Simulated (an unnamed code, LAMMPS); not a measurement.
# Relaxing amorphous 30In2O3-33ZnO-37SnO2 (mol %) (98 atoms), part 3 of 3

Aim: bring amorphous 30In2O3-33ZnO-37SnO2 (mol %) (98 atoms) to a nearby minimum of the energy and see what moves.

unnamed code; Kohn-Sham DFT, PBE, PAW (set soft_2), plane waves.

The cell: 18 In, 10 Zn, 11 Sn and 59 O. The quench rate of 100 K/ps is orders of magnitude faster than experiment. The starting topology of bonds comes from the classical model. Only the Γ point is sampled, in a cell whose shortest periodic width is 11 Å.

So far. Step 4 (Relaxation): The relaxation changed the energy by -19.4 meV/atom, and atoms moved by 0.15 Å r.m.s., 0.49 Å at most.

## (6) Single point at the relaxed geometry

One more single point at the end of the walk gives the fuller output and checks the residual forces.

File input.yaml:

```yaml
crystal:
  lattice:
    - [10.94262, 0.0, 0.0]
    - [0.0, 10.94262, 0.0]
    - [0.0, 0.0, 10.94262]
  atoms:
    - { symbol: In, position: [0.17984, 0.99386, 0.20076] }
    - { symbol: In, position: [0.25035, 0.09103, 0.86004] }
    - { symbol: In, position: [0.70923, 0.18649, 0.5299] }
    - { symbol: In, position: [0.77201, 0.30171, 0.01173] }
    - { symbol: In, position: [0.81227, 0.51573, 0.27589] }
    - { symbol: In, position: [0.42217, 0.14633, 0.59047] }
    - { symbol: In, position: [0.4624, 0.02421, 0.29345] }
    - { symbol: In, position: [0.618, 0.60715, 0.07127] }
    - { symbol: In, position: [0.10485, 0.67555, 0.43356] }
    - { symbol: In, position: [0.16098, 0.80807, 0.91496] }
    - { symbol: In, position: [0.46688, 0.84601, 0.03826] }
    - { symbol: In, position: [0.29794, 0.7089, 0.21816] }
    - { symbol: In, position: [0.85144, 0.70365, 0.57671] }
    - { symbol: In, position: [0.70428, 0.86017, 0.27401] }
    - { symbol: In, position: [0.28136, 0.52689, 0.93009] }
    - { symbol: In, position: [0.18456, 0.3801, 0.68059] }
    - { symbol: In, position: [0.70456, 0.01186, 0.7747] }
    - { symbol: In, position: [0.96554, 0.7719, 0.14907] }
    - { symbol: Zn, position: [0.91239, 0.98, 0.49624] }
    - { symbol: Zn, position: [0.58265, 0.0943, 0.02209] }
    - { symbol: Zn, position: [0.92989, 0.43361, 0.5491] }
    - { symbol: Zn, position: [0.05982, 0.29578, 0.95855] }
    - { symbol: Zn, position: [0.61588, 0.66303, 0.78768] }
    - { symbol: Zn, position: [0.42883, 0.89594, 0.77428] }
    - { symbol: Zn, position: [0.99784, 0.15757, 0.68259] }
    - { symbol: Zn, position: [0.97273, 0.02074, 0.95542] }
    - { symbol: Zn, position: [0.32268, 0.43187, 0.40423] }
    - { symbol: Zn, position: [0.80992, 0.79231, 0.90049] }
    - { symbol: Sn, position: [0.50283, 0.34357, 0.81081] }
    - { symbol: Sn, position: [0.16837, 0.89284, 0.62763] }
    - { symbol: Sn, position: [0.33129, 0.63597, 0.62131] }
    - { symbol: Sn, position: [0.58308, 0.30572, 0.25526] }
    - { symbol: Sn, position: [0.15494, 0.18537, 0.43378] }
    - { symbol: Sn, position: [0.32413, 0.29024, 0.12151] }
    - { symbol: Sn, position: [0.60877, 0.83141, 0.5521] }
    - { symbol: Sn, position: [0.9392, 0.55572, 0.86495] }
    - { symbol: Sn, position: [0.61318, 0.46655, 0.55557] }
    - { symbol: Sn, position: [0.88628, 0.13469, 0.22895] }
    - { symbol: Sn, position: [0.08258, 0.44143, 0.22329] }
    - { symbol: O, position: [0.77926, 0.85459, 0.4644] }
    - { symbol: O, position: [0.22363, 0.74475, 0.74032] }
    - { symbol: O, position: [0.0118, 0.81425, 0.55353] }
    - { symbol: O, position: [0.58618, 0.01895, 0.61085] }
    - { symbol: O, position: [0.67065, 0.64418, 0.53398] }
    - { symbol: O, position: [0.67857, 0.43404, 0.1247] }
    - { symbol: O, position: [0.91388, 0.5624, 0.68572] }
    - { symbol: O, position: [0.08323, 0.04873, 0.54952] }
    - { symbol: O, position: [0.28851, 0.27637, 0.53449] }
    - { symbol: O, position: [0.11537, 0.22725, 0.80038] }
    - { symbol: O, position: [0.65749, 0.43346, 0.36768] }
    - { symbol: O, position: [0.24387, 0.6772, 0.03275] }
    - { symbol: O, position: [0.21044, 0.55734, 0.30531] }
    - { symbol: O, position: [0.26336, 0.77431, 0.50268] }
    - { symbol: O, position: [0.72517, 0.80903, 0.71452] }
    - { symbol: O, position: [0.86672, 0.94006, 0.20718] }
    - { symbol: O, position: [0.17447, 0.39811, 0.06598] }
    - { symbol: O, position: [0.22753, 0.14639, 0.05279] }
    - { symbol: O, position: [0.82835, 0.11055, 0.40179] }
    - { symbol: O, position: [0.55347, 0.17669, 0.39446] }
    - { symbol: O, position: [0.60361, 0.48829, 0.74779] }
    - { symbol: O, position: [0.32325, 0.91764, 0.92161] }
    - { symbol: O, position: [0.93015, 0.57686, 0.42927] }
    - { symbol: O, position: [0.04324, 0.29576, 0.5567] }
    - { symbol: O, position: [0.90728, 0.38687, 0.92042] }
    - { symbol: O, position: [0.81424, 0.96044, 0.92138] }
    - { symbol: O, position: [0.55122, 0.28831, 0.62549] }
    - { symbol: O, position: [0.93673, 0.1751, 0.04515] }
    - { symbol: O, position: [0.34329, 0.89971, 0.18751] }
    - { symbol: O, position: [0.07461, 0.91599, 0.0579] }
    - { symbol: O, position: [0.19751, 0.31371, 0.29947] }
    - { symbol: O, position: [0.71664, 0.19572, 0.16854] }
    - { symbol: O, position: [0.47793, 0.75588, 0.6692] }
    - { symbol: O, position: [0.47317, 0.17862, 0.14704] }
    - { symbol: O, position: [0.41391, 0.38996, 0.97797] }
    - { symbol: O, position: [0.05582, 0.1043, 0.29394] }
    - { symbol: O, position: [0.43957, 0.52737, 0.50768] }
    - { symbol: O, position: [0.41942, 0.39453, 0.24647] }
    - { symbol: O, position: [0.09636, 0.96629, 0.80121] }
    [... 14 atom lines left out ...]
    - { symbol: O, position: [0.63441, 0.22887, 0.89816] }
    - { symbol: O, position: [0.38195, 0.20808, 0.78187] }
    - { symbol: O, position: [0.18667, 0.53354, 0.55519] }
    - { symbol: O, position: [0.55349, 0.97109, 0.88686] }
    - { symbol: O, position: [0.97054, 0.57275, 0.15979] }
    - { symbol: O, position: [0.76101, 0.69375, 0.1932] }
kpoints:
  mp_grid: { grid: [1, 1, 1] }
hamiltonian:
  xc: pbe
scf:
  occupations: { method: gaussian, width: 0.05 }
output:
  forces: true
  stress: true
  populations: true
  dos:
    method: { smearing: { sigma: 0.08 } }
    de: 0.1
    projected: { site_lists: { In: [In], O: [O], Sn: [Sn], Zn: [Zn] } }
  eigenvalues: true
  write_density: true
  write_potential: true
  volumetric_format: npy
  elf: true
```

Run with:

```console
$ dft run input.yaml --threads 4 --pin off --max-ram 8192MiB --backend cpu --events-out ev --progress --plain --runs-dir out
```

Numbers of over 12 decimals in the logs are rounded to 6 here.

Log:

```text
[...]
Crystal: 98 atoms, lattice volume = 1310.280 Å³
Basis set: ecut = 420 eV, 25677 PW (Γ), exchange–correlation on 150×150×150 points (8 copies of the dense FFT grid, shifted against one another)
Bands: 529, of which v1, the nominal top of the filled ones, is band 431 counted from 1 (430 counted from 0)
Symmetry: 1 space group operations
[...]
k-points: 1
[...]
SCF iter   1: F=—  HF=-233688.114699 eV  |F-HF|=—  |Δ(HF+E_count)|=         —  Δρ=2.62e-3  dr2=8.82e-2  ethr=1.77e-3  ⟨swp⟩=6.0  Hψ=2195  notcnv=0  defer=21
[...]
SCF iter  10: F=-233688.116120 eV  HF=-233688.116120 eV  |F-HF|=1.62e-8  |Δ(HF+E_count)|=   1.78e-7  Δρ=2.03e-6  dr2=5.93e-8  ethr=1.16e-11  ⟨swp⟩=16.0  Hψ=4247  notcnv=0
SCF 1 converged in 10 iterations: F = -233688.116120 eV  dr2 = 5.93e-8
[...]
SCF converged after 10 iterations
Free energy (F): -233688.116120 eV
[...]
Internal energy: -233688.116120 eV  (E = F + TS)
E sigma→0 (E₀):  -233688.116120 eV
Fermi energy:    8.109185 eV
[...]
--- Forces (eV/Å), atoms counted from 1 ---
  atom   1  In     0.00232651    -0.00789667    -0.00234276
  atom   2  In     0.00009805    -0.00526160     0.00512440
  atom   3  In     0.00058373     0.00187882     0.00563216
  atom   4  In     0.01160247     0.02320794     0.00157371
  atom   5  In     0.00449259     0.01453569     0.00018030
  atom   6  In    -0.00149548    -0.00918573     0.00776215
  atom   7  In    -0.00144870    -0.02080711    -0.00779860
  atom   8  In    -0.00009913     0.02105710     0.00031917
  atom   9  In    -0.00018183     0.00283442     0.00271829
  atom  10  In    -0.00332348     0.00411166     0.00245367
  atom  11  In     0.00210310    -0.00911555     0.00690503
  atom  12  In     0.00694186    -0.00089422    -0.00665931
  atom  13  In     0.00862689    -0.00241069     0.00949320
  atom  14  In    -0.00579226    -0.00587762     0.00182369
[...]
atom  97  O      0.00005018    -0.01556946    -0.00145487
  atom  98  O     -0.00136858    -0.00002546     0.00268375
  max |Σ_I F_I| component: 1.89e-5 eV/Å
--- Stress (GPa, compression-positive) ---
        2.319808       0.057912       0.898078
        0.057912      -1.422934      -0.093249
        0.898078      -0.093249       0.364792
  P = ⅓ Tr σ = 0.4206 GPa (4.206 kbar)
--- Band table (eV) ---
[...]
--- Löwdin populations: 98 sites ---
  site symbol       q [e]
     0     In     11.8372
     1     In     11.9508
     2     In     11.8815
[...]
97      O      6.7328
  spilling = 0.004844 (of n_electrons = 862.000000)
```

The job ended after 30 s (4 threads of Arm Neoverse V2, shared host; peak memory 2.1 GiB).

Numbers from this run:

| Item | Value |
| --- | --- |
| free energy | -233688.1161 eV |
| free energy per atom | -2384.5726 eV/atom |
| SCF cycles | 10 |
| pressure | 0.4206 GPa |
| r.m.s. force component | 0.00717 eV/Å |
| longest force | 0.03788 eV/Å |
| Fermi energy | 8.109 eV |
| gap (highest filled to lowest empty level) | 0.5094 eV |
| spilling of the projection | 0.004844 |

Löwdin charges by element and coordination (they lack the spilled electrons, 0.043 e an atom on average):

```csv
element,coordination,atoms,mean charge (e),spread,least,most
In,all,18,1.11,0.0398,1.04,1.19
In,5,6,1.13,0.047,1.04,1.19
In,6,12,1.11,0.0339,1.05,1.16
O,all,59,-0.831,0.0675,-1.02,-0.733
O,3,26,-0.820,0.0641,-1.02,-0.740
O,4,32,-0.837,0.069,-0.96,-0.733
O,5,1,-0.903,0,-0.903,-0.903
Sn,all,11,1.66,0.0117,1.64,1.68
Sn,5,2,1.66,0.0172,1.64,1.68
Sn,6,9,1.66,0.0099,1.65,1.68
Zn,all,10,1.48,0.0145,1.46,1.50
Zn,4,6,1.48,0.0171,1.46,1.50
Zn,5,3,1.49,0.0094,1.48,1.50
Zn,6,1,1.49,0,1.49,1.49
```

Density of states as counts of states in windows of 1 eV (from the Fermi level), total and the larger projections:

```csv
from (eV),to (eV),total,O p,Zn d,O s,In d
-18,-17,62.1,0.2,0.3,46.6,3.1
-17,-16,42.9,0.2,0.2,32.8,2.6
-16,-14,0.0,0.0,0.0,0.0,0.0
-14,-13,61.6,1.1,0.0,0.4,59.7
-13,-12,115.6,1.9,0.1,4.0,108.6
-12,-11,2.8,0.0,0.0,0.4,2.3
-11,-8,0.0,0.0,0.0,0.0,0.0
-8,-7,12.2,6.5,0.5,0.5,0.1
-7,-6,17.4,8.5,3.5,0.6,0.1
-6,-5,77.9,26.2,41.3,0.9,0.3
-5,-4,79.8,30.7,37.1,1.4,0.4
-4,-3,58.0,39.6,7.1,1.4,0.4
-3,-2,67.5,55.4,3.8,0.9,0.5
-2,-1,94.7,85.4,3.5,0.6,0.8
-1,0,46.7,42.5,2.4,0.2,0.4
0,1,2.0,0.3,0.0,0.5,0.0
1,2,0.0,0.0,0.0,0.0,0.0
2,3,9.4,3.2,0.0,1.3,0.0
3,4,15.4,5.2,0.0,1.4,0.0
4,5,25.1,7.9,0.0,1.7,0.0
```

The curve was stored every 0.10 eV, coarse against its broadening of 0.08 eV, so these counts are rough.

Between -22 and -18 eV lie 123 more states.

The levels nearest the highest filled one (over half full), pooled over k-points and spins:

```
level less the highest filled one (eV)  occupation
                                -0.303           2
                                -0.261           2
                                -0.244           2
                                -0.186           2
                               -0.0831           2
                                     0           2
                                 0.509           0
                                  2.76           0
                                  3.00           0
                                  3.06           0
                                  3.17           0
                                  3.26           0
```

Mean Löwdin charges: In +1.11, O -0.83, Sn +1.66, Zn +1.48 e (they miss 0.48 % of the electrons, so they add up to more than the cell's charge).

The surroundings of O54, which has 5 bonded neighbours where the commonest count for O is 4, nearest first, numbered as they follow in the input and with coordinates relative to it.

```
atom      x      y      z  distance (Å)  bonds  Löwdin charge (e)
 O54   0.00   0.00   0.00          0.00      5              -0.90
Zn23  -1.20  -1.60   0.80          2.15      5               1.48
Sn35  -1.27   0.24  -1.78          2.20      6               1.66
Zn28   0.93  -0.18   2.03          2.24      4               1.46
In17  -0.23   2.22   0.66          2.33      5               1.04
In13   1.38  -1.15  -1.51          2.35      6               1.08
 O44  -0.60  -1.80  -1.98          2.74      3              -0.80
 O72  -2.71  -0.58  -0.50          2.81      4              -0.90
 O40   0.59   0.50  -2.74          2.84      4              -0.85
 O65   0.97   1.66   2.26          2.97      3              -1.02
 O43  -1.52   2.30  -1.13          2.98      4              -0.76
 O89   0.40  -2.02   2.21          3.02      4              -0.93
 O96  -1.88   1.77   1.89          3.20      4              -0.95
```

The column of bonds counts only the pairs O-In within 2.73 Å, O-Sn within 2.73 Å, O-Zn within 2.50 Å; other neighbours, such as metal atoms beside each other in a compound, aren't counted, and periodic images can show an atom twice.

## (7) Outcome

```
energy change in the relaxation                  : -19.41 meV/atom
r.m.s. displacement                              : 0.1517 Å
largest displacement                             : 0.4907 Å
free energy per atom                             : -2384.5726 eV/atom
pressure                                         : 0.4206 GPa
r.m.s. force component                           : 0.00717 eV/Å
gap (highest filled to lowest empty level) : 0.5094 eV
wall time of the 3 DFT runs                      : 2.6 min
```

Relaxation lowers the energy by 19.4 meV/atom and moves atoms by 0.15 Å r.m.s.; the r.m.s. force component goes from 0.34 to 0.0072 eV/Å. By the final cutoffs 2 of 207 bonded pairs parted and 6 joined. From the first step to the last the energy fell by 1.902 eV, and the largest move was 0.49 Å (In17). The O-In bonds change most in mean length: from 2.179 Å (spread 0.105) to 2.209 Å (spread 0.101), and their number from 100 to 102. Counting bonds as in the table, 67 % of In atoms have 6, 54 % of O atoms have 4, 82 % of Sn atoms have 6 and 60 % of Zn atoms have 4 bonded neighbours. Between filled and empty levels lie 0.509 eV (at Γ alone); a semilocal functional tends to put such gaps too low. In a disordered cell it changes from sample to sample, and tail or defect levels can set it.

**Limits.** The network of bonds at the start is that of the classical potential that made the cell; in DFT 2 of its 207 bonded pairs passed out of the cutoffs and 6 came within them. The stress is far from hydrostatic: its diagonal is 2.3, -1.4, 0.4 GPa, compression counted positive.

[Logs are printed without paths, hosts, clocks, repeated set-up lines and the standing remarks that a program may print on its own settings, such as how far it seeks lower states.]

[Hosts, paths, dates, database ids (printed as entryN), source tags and the programs' standing remarks are cut or masked in the printed files.]
